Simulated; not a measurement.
# Structural relaxation of random wurtzite alloy of AlN and GaN (72 atoms)

How does random wurtzite alloy of AlN and GaN (72 atoms) relax, and what do bonds, charges and levels look like afterwards?

Method: Kohn-Sham DFT, PBEsol, PAW (set soft_2), plane waves.

### Step 1. The starting structure

The cell holds 72 atoms: 27 Ga, 36 N and 9 Al. Its edges and angles: a = 9.509 Å, b = 9.509 Å, c = 10.268 Å, α = 90.0°, β = 90.0°, γ = 120.0°. It derives from AlN (wurtzite) and GaN, repeated 3×3×2. Wurtzite AlN, 3 x 3 x 2 conventional cells, 27 of 36 Al sites given to Ga at random (x = 0.750), lattice by Vegard's rule (a = 3.17 Å, c = 5.134 Å); not relaxed, displaced by a Gaussian of 0.02 Å.

Before any run, some limits are plain. The host structure and its lattice constant were typed by rule, without a check against the phase diagram. The Brillouin zone is sampled at Γ only, in a cell whose shortest periodic width is 8 Å.

### Step 2. Single point at the start

A single point comes first, to see the forces before anything moves.

Contents of input.yaml:

```yaml
crystal:
  lattice:
    - [9.5094, 0.0, 0.0]
    - [-4.7547, 8.23538, 0.0]
    - [0.0, 0.0, 10.2684]
  atoms:
    - { symbol: Ga, position: [0.00175, 0.0021, 0.00105] }
    - { symbol: "N", position: [0.11097, 0.22508, 0.06127] }
    - { symbol: Al, position: [0.11106, 0.22216, 0.24814] }
    - { symbol: "N", position: [0.99678, 0.00157, 0.30975] }
    [... 62 atom lines left out ...]
    - { symbol: Ga, position: [0.77633, 0.88647, 0.24942] }
    - { symbol: "N", position: [0.66814, 0.66565, 0.31068] }
    - { symbol: Ga, position: [0.66676, 0.66094, 0.50283] }
    - { symbol: "N", position: [0.78006, 0.88809, 0.55718] }
    - { symbol: Ga, position: [0.77718, 0.88965, 0.74876] }
    - { symbol: "N", position: [0.66422, 0.66569, 0.81094] }
kpoints:
  mp_grid: { grid: [1, 1, 1] }
hamiltonian:
  xc: pbesol
scf:
  occupations: { method: fixed }
output:
  forces: true
  stress: true
  populations: true
  dos:
    method: { smearing: { sigma: 0.1 } }
    de: 0.1
    projected: { site_lists: { Al: [Al], Ga: [Ga], "N": ["N"] } }
  eigenvalues: true
```

On the command line:

```console
> dft run input.yaml --threads 4 --pin off --max-ram 8192MiB --backend cpu --events-out ev --progress --plain --runs-dir out
```

It took 12 s on 4 threads of Arm Neoverse V2, shared host; peak memory 1.1 GiB; 45 s of CPU time.

The run gave:

* free energy: -119463.8962 eV
* free energy per atom: -1659.2208 eV/atom
* SCF cycles: 8
* pressure: 0.262 GPa
* r.m.s. force component: 0.512 eV/Å
* longest force: 1.574 eV/Å
* Fermi energy: 9.088 eV
* gap (highest filled to lowest empty level): 2.318 eV
* spilling of the projection: 0.00288

The r.m.s. force component of 0.51 eV/Å and the pressure of 0.26 GPa set the starting point.

Length of the force by element:

```csv
element,coordination,atoms,mean length of the force (eV/Å),spread,least,most
Al,all,9,0.664,0.214,0.301,0.992
Ga,all,27,0.637,0.367,0.0378,1.57
N,all,36,0.980,0.295,0.375,1.43
```

### Step 3. Relaxation

The atoms are relaxed in the fixed cell, aiming at the force tolerance of the input.

input.yaml, the sections that differ from step 2:

```yaml
output:
  forces: true
relax:
  f_tol: 0.05
  max_steps: 200
# crystal, kpoints, hamiltonian, scf: as in step 2
```

The job ended after 22 s (4 threads; peak memory 1.1 GiB; 83 s of CPU time).

Relaxation path:

```
step  energy less that of the first step (eV)  largest force component (eV/Å)
   1                                   0.0000                          1.3326
   2                                  -1.0049                          0.7010
   3                                  -1.3173                          0.0257
   4                                  -1.3174                          0.0257
```

The atoms that moved most (Å):

```
atom      dx      dy      dz  length
 N36   0.005  -0.026  -0.080   0.084
Ga69  -0.036   0.048  -0.054   0.081
  N4   0.075   0.014  -0.021   0.079
 N42  -0.035   0.019  -0.065   0.076
Ga21   0.053   0.027  -0.039   0.071
Ga39  -0.052  -0.036  -0.031   0.071
 N28  -0.016   0.034  -0.059   0.070
 N48  -0.055  -0.042  -0.009   0.070
```

The relaxation changed the energy by -18.3 meV/atom, and atoms moved by 0.048 Å r.m.s., 0.084 Å at most.

### Step 4. Distances and neighbours after relaxation

Bonds before and after, by the cutoffs listed below:

```
pair  bonds before  bonds after  mean before (Å)  mean after (Å)  spread before (Å)  spread after (Å)
N-Ga           108          108            1.936           1.948              0.026             0.007
N-Al            36           36            1.937           1.901              0.025             0.006
```

Density 5.43 g/cm³, 11.17 Å³ an atom.

Pair distribution functions g(r), in bins of 0.2 Å:

```
r (Å)  total   N-N  N-Ga  N-Al  Ga-Ga  Ga-Al  Al-Al
 1.80   0.53  0.00  0.00  4.21   0.00   0.00   0.00
 2.00   4.24  0.00  9.45  5.60   0.00   0.00   0.00
 2.20   0.00  0.00  0.00  0.00   0.00   0.00   0.00
 2.40   0.00  0.00  0.00  0.00   0.00   0.00   0.00
 2.60   0.00  0.00  0.00  0.00   0.00   0.00   0.00
 2.80   0.00  0.00  0.00  0.00   0.00   0.00   0.00
 3.00   0.33  1.30  0.00  0.00   0.00   0.00   0.00
 3.20   5.44  9.36  0.87  0.88  10.60  10.85  10.30
 3.40   0.00  0.00  0.00  0.00   0.00   0.00   0.00
 3.60   0.78  0.00  1.51  1.68   0.00   0.00   0.00
 3.80   2.12  0.00  4.28  4.12   0.00   0.00   0.00
 4.00   0.00  0.00  0.00  0.00   0.00   0.00   0.00
 4.20   0.00  0.00  0.00  0.00   0.00   0.00   0.00
 4.40   1.84  1.99  1.21  1.88   2.60   2.71   2.38
 4.60   0.81  0.68  1.43  0.77   0.04   0.06   0.00
 4.80   1.35  0.00  2.71  2.63   0.00   0.00   0.00
 5.00   0.40  0.17  0.65  0.73   0.10   0.05   0.00
 5.20   0.28  0.50  0.00  0.00   0.56   0.65   0.60
 5.40   2.08  3.71  0.00  0.00   4.39   5.20   3.42
 5.60   0.58  1.61  0.00  0.00   0.75   0.69   0.26
 5.80   1.18  0.00  2.37  2.36   0.00   0.00   0.00
 6.00   1.76  2.83  0.63  0.68   2.99   2.75   3.48
 6.20   0.12  0.22  0.14  0.10   0.00   0.00   0.00
 6.40   1.28  1.21  1.28  1.27   1.38   1.18   1.77
 6.60   1.82  0.00  3.64  3.64   0.00   0.00   0.00
 6.80   0.29  0.00  0.57  0.57   0.00   0.00   0.00
 7.00   1.26  1.59  0.67  0.75   2.05   2.15   1.90
 7.20   0.42  0.54  0.57  0.49   0.05   0.05   0.00
```

Bonds by pair of elements; cutoffs follow the first minimum of g(r), held within bounds set by covalent radii, and pairs that aren't listed don't count as bonded:

| pair A-B | cutoff (Å) | bonds | mean length (Å) | spread (Å) | shortest (Å) | B about A | A about B |
| --- | --- | --- | --- | --- | --- | --- | --- |
| N-Ga | 2.38 | 108 | 1.95 | 0.007 | 1.94 | 3 | 4 |
| N-Al | 2.33 | 36 | 1.90 | 0.006 | 1.89 | 1 | 4 |

How many atoms have how many bonded neighbours:

| element | mean | 4 |
| --- | --- | --- |
| Al | 4 | 9 |
| Ga | 4 | 27 |
| N | 4 | 36 |

Bond angles, per cent of each kind in bins of 5°:

```csv
angle (°),N-Ga-N,Ga-N-Ga,Al-N-Ga,N-Al-N,Al-N-Al
105–110,69.1,82.6,50.0,63.0,0.0
110–115,30.9,17.4,50.0,37.0,100.0
```

Bond angles (no mean is given where the spread exceeds 20°):

| angle | count | mean (°) | spread (°) |
| --- | --- | --- | --- |
| N-Ga-N | 162 | 110 | 1.1 |
| Ga-N-Ga | 121 | 109 | 1 |
| Al-N-Ga | 82 | 110 | 1.1 |
| N-Al-N | 54 | 110 | 1.5 |
| Al-N-Al | 13 | 112 | 0.9 |

Rings of the network by King's shortest-path rule, up to 12 atoms, one path for each pair of neighbours; H, halogens, alkali and alkaline-earth atoms are left out, and the last column divides by all other atoms, bonded or not:

```
ring size (atoms)  rings  per network atom
                6    142              1.97
```

For some of the pairs, g(r) has its first main peak near 3.16 Å (N-N), 1.94 Å (N-Ga), 1.90 Å (N-Al), 3.17 Å (Ga-Ga), 3.16 Å (Ga-Al) and 3.16 Å (Al-Al). With the cutoffs above, all Al atoms have 4, all Ga atoms have 4 and all N atoms have 4 bonded neighbours. The N-Ga-N angle averages 110° with a spread of 1.1°. All rings counted have 6 atoms.

### Step 5. Single point at the relaxed geometry

One more single point at the end of the walk gives the fuller output and checks the residual forces.

Contents of input.yaml:

```yaml
crystal:
  lattice:
    - [9.5094, 0.0, 0.0]
    - [-4.7547, 8.23538, 0.0]
    - [0.0, 0.0, 10.2684]
  atoms:
    - { symbol: Ga, position: [0.0019, 0.00132, 0.00073] }
    - { symbol: "N", position: [0.111, 0.22311, 0.06621] }
    - { symbol: Al, position: [0.11254, 0.22297, 0.25091] }
    - { symbol: "N", position: [0.00547, 0.00321, 0.30766] }
    [... 62 atom lines left out ...]
    - { symbol: Ga, position: [0.77898, 0.88882, 0.24942] }
    - { symbol: "N", position: [0.66425, 0.66225, 0.3069] }
    - { symbol: Ga, position: [0.66589, 0.66676, 0.49758] }
    - { symbol: "N", position: [0.77833, 0.88909, 0.55974] }
    - { symbol: Ga, position: [0.77896, 0.88978, 0.74984] }
    - { symbol: "N", position: [0.66592, 0.66663, 0.81159] }
kpoints:
  mp_grid: { grid: [1, 1, 1] }
hamiltonian:
  xc: pbesol
scf:
  occupations: { method: fixed }
output:
  forces: true
  stress: true
  populations: intrinsic
  dos:
    method: { smearing: { sigma: 0.1 } }
    de: 0.1
    projected: { site_lists: { Al: [Al], Ga: [Ga], "N": ["N"] } }
  eigenvalues: true
  write_density: true
  write_potential: true
  volumetric_format: npy
```

It took 13 s on 4 threads; peak memory 1.1 GiB; 48 s of CPU time.

Read from the output:

```
free energy                                      : -119465.2135 eV
free energy per atom                             : -1659.2391 eV/atom
SCF cycles                                       : 8
pressure                                         : -0.2677 GPa
r.m.s. force component                           : 0.01016 eV/Å
longest force                                    : 0.03425 eV/Å
Fermi energy                                     : 9.045 eV
gap (highest filled to lowest empty level) : 2.34 eV
```

Intrinsic-atomic-orbital charges by element:

```csv
element,coordination,atoms,mean charge (e),spread,least,most
Al,all,9,1.11,0.004,1.10,1.11
Ga,all,27,0.747,0.0046,0.737,0.756
N,all,36,-0.837,0.067,-0.994,-0.753
```

Charge against the make-up of the first shell:

```
Al neighbours of N  atoms  mean charge (e)
                 0     12           -0.758
                 1     13           -0.838
                 2     10           -0.915
                 3      1           -0.994
```

Density of states as counts of states in windows of 1 eV (from the Fermi level), total and the larger projections:

| from (eV) | to (eV) | total | N p | Ga p | Ga s | N s | Ga d |
| --- | --- | --- | --- | --- | --- | --- | --- |
| -17 | -16 | 0.0 | 0.0 | 0.0 | 0.0 | 0.0 | 0.0 |
| -16 | -15 | 18.2 | 0.0 | 2.6 | 2.5 | 7.7 | 4.4 |
| -15 | -14 | 53.6 | 0.2 | 5.0 | 1.6 | 20.2 | 23.6 |
| -14 | -13 | 202.5 | 2.8 | 0.5 | 0.3 | 0.4 | 198.1 |
| -13 | -12 | 39.0 | 0.9 | 3.0 | 1.5 | 6.0 | 26.0 |
| -12 | -11 | 28.7 | 0.2 | 3.3 | 0.5 | 10.1 | 13.7 |
| -11 | -8 | 0.0 | 0.0 | 0.0 | 0.0 | 0.0 | 0.0 |
| -8 | -7 | 0.7 | 0.3 | 0.1 | 0.1 | 0.0 | 0.0 |
| -7 | -6 | 7.6 | 4.2 | 0.5 | 2.6 | 0.0 | 0.1 |
| -6 | -5 | 43.7 | 24.2 | 3.9 | 9.9 | 2.6 | 0.7 |
| -5 | -4 | 27.0 | 16.4 | 5.7 | 0.8 | 0.9 | 0.4 |
| -4 | -3 | 16.9 | 10.9 | 1.2 | 1.5 | 1.7 | 0.4 |
| -3 | -2 | 35.0 | 26.8 | 5.2 | 0.4 | 0.2 | 0.5 |
| -2 | -1 | 58.4 | 47.8 | 6.7 | 0.4 | 0.2 | 1.0 |
| -1 | 0 | 25.4 | 22.9 | 1.4 | 0.0 | 0.0 | 0.6 |
| 0 | 1 | 1.3 | 1.2 | 0.0 | 0.0 | 0.0 | 0.0 |
| 1 | 2 | 0.0 | 0.0 | 0.0 | 0.0 | 0.0 | 0.0 |
| 2 | 3 | 2.0 | 0.0 | 0.0 | 0.8 | 0.9 | 0.0 |
| 3 | 4 | 0.0 | 0.0 | 0.0 | 0.0 | 0.0 | 0.0 |
| 4 | 5 | 31.2 | 3.4 | 9.8 | 4.6 | 6.9 | 0.1 |

With fixed occupations the program's Fermi level is the highest filled level; weight inside the gap is the broadening of levels at its edges.

The levels nearest the highest filled one (over half full), pooled over k-points and spins:

| level less the highest filled one (eV) | occupation |
| --- | --- |
| -0.534 | 2 |
| -0.409 | 2 |
| -0.400 | 2 |
| -0.0179 | 2 |
| -0.0116 | 2 |
| 0 | 2 |
| 2.34 | 0 |
| 4.47 | 0 |
| 4.53 | 0 |
| 4.65 | 0 |
| 4.81 | 0 |
| 4.84 | 0 |

Mean intrinsic-atomic-orbital charges: Al +1.11, Ga +0.75, N -0.84 e. The charge on N changes by -0.079 e for each Al neighbour that takes the place of another kind, on average.

### Step 6. Results

```json
{
  "energy change in the relaxation": "-18.3 meV/atom",
  "r.m.s. displacement": "0.048 Å",
  "largest displacement": "0.084 Å",
  "free energy per atom": "-1659.2391 eV/atom",
  "density": "5.43 g/cm³",
  "pressure": "-0.2677 GPa",
  "r.m.s. force component": "0.01016 eV/Å",
  "gap (highest filled to lowest empty level)": "2.34 eV",
  "wall time of the 3 DFT runs": "48 s"
}
```

In words: Relaxation lowers the energy by 18.3 meV/atom and moves atoms by 0.048 Å r.m.s.; the r.m.s. force component goes from 0.51 to 0.010 eV/Å, the pressure goes from 0.26 to -0.27 GPa, and the gap from 2.32 to 2.34 eV. By the final cutoffs no bond was broken or made. First to last step the energy falls by 1.317 eV; the largest move, 0.08 Å, is that of N36. The N-Al bonds change most in mean length: from 1.937 Å (spread 0.025) to 1.901 Å (spread 0.006). With the cutoffs above, all Al atoms have 4, all Ga atoms have 4 and all N atoms have 4 bonded neighbours. The highest filled and lowest empty levels differ by 2.34 eV at Γ alone; the mesh holds the band edges only if they fold onto it, so the gap at this level can be narrower or closed, while semilocal functionals tend to narrow gaps against experiment.

[Logs are printed without paths, hosts, clocks, repeated set-up lines and the standing remarks that a program may print on its own settings, such as how far it seeks lower states.]

[Hosts, paths, dates, database ids (printed as entryN), source tags and the programs' standing remarks are cut or masked in the printed files.]
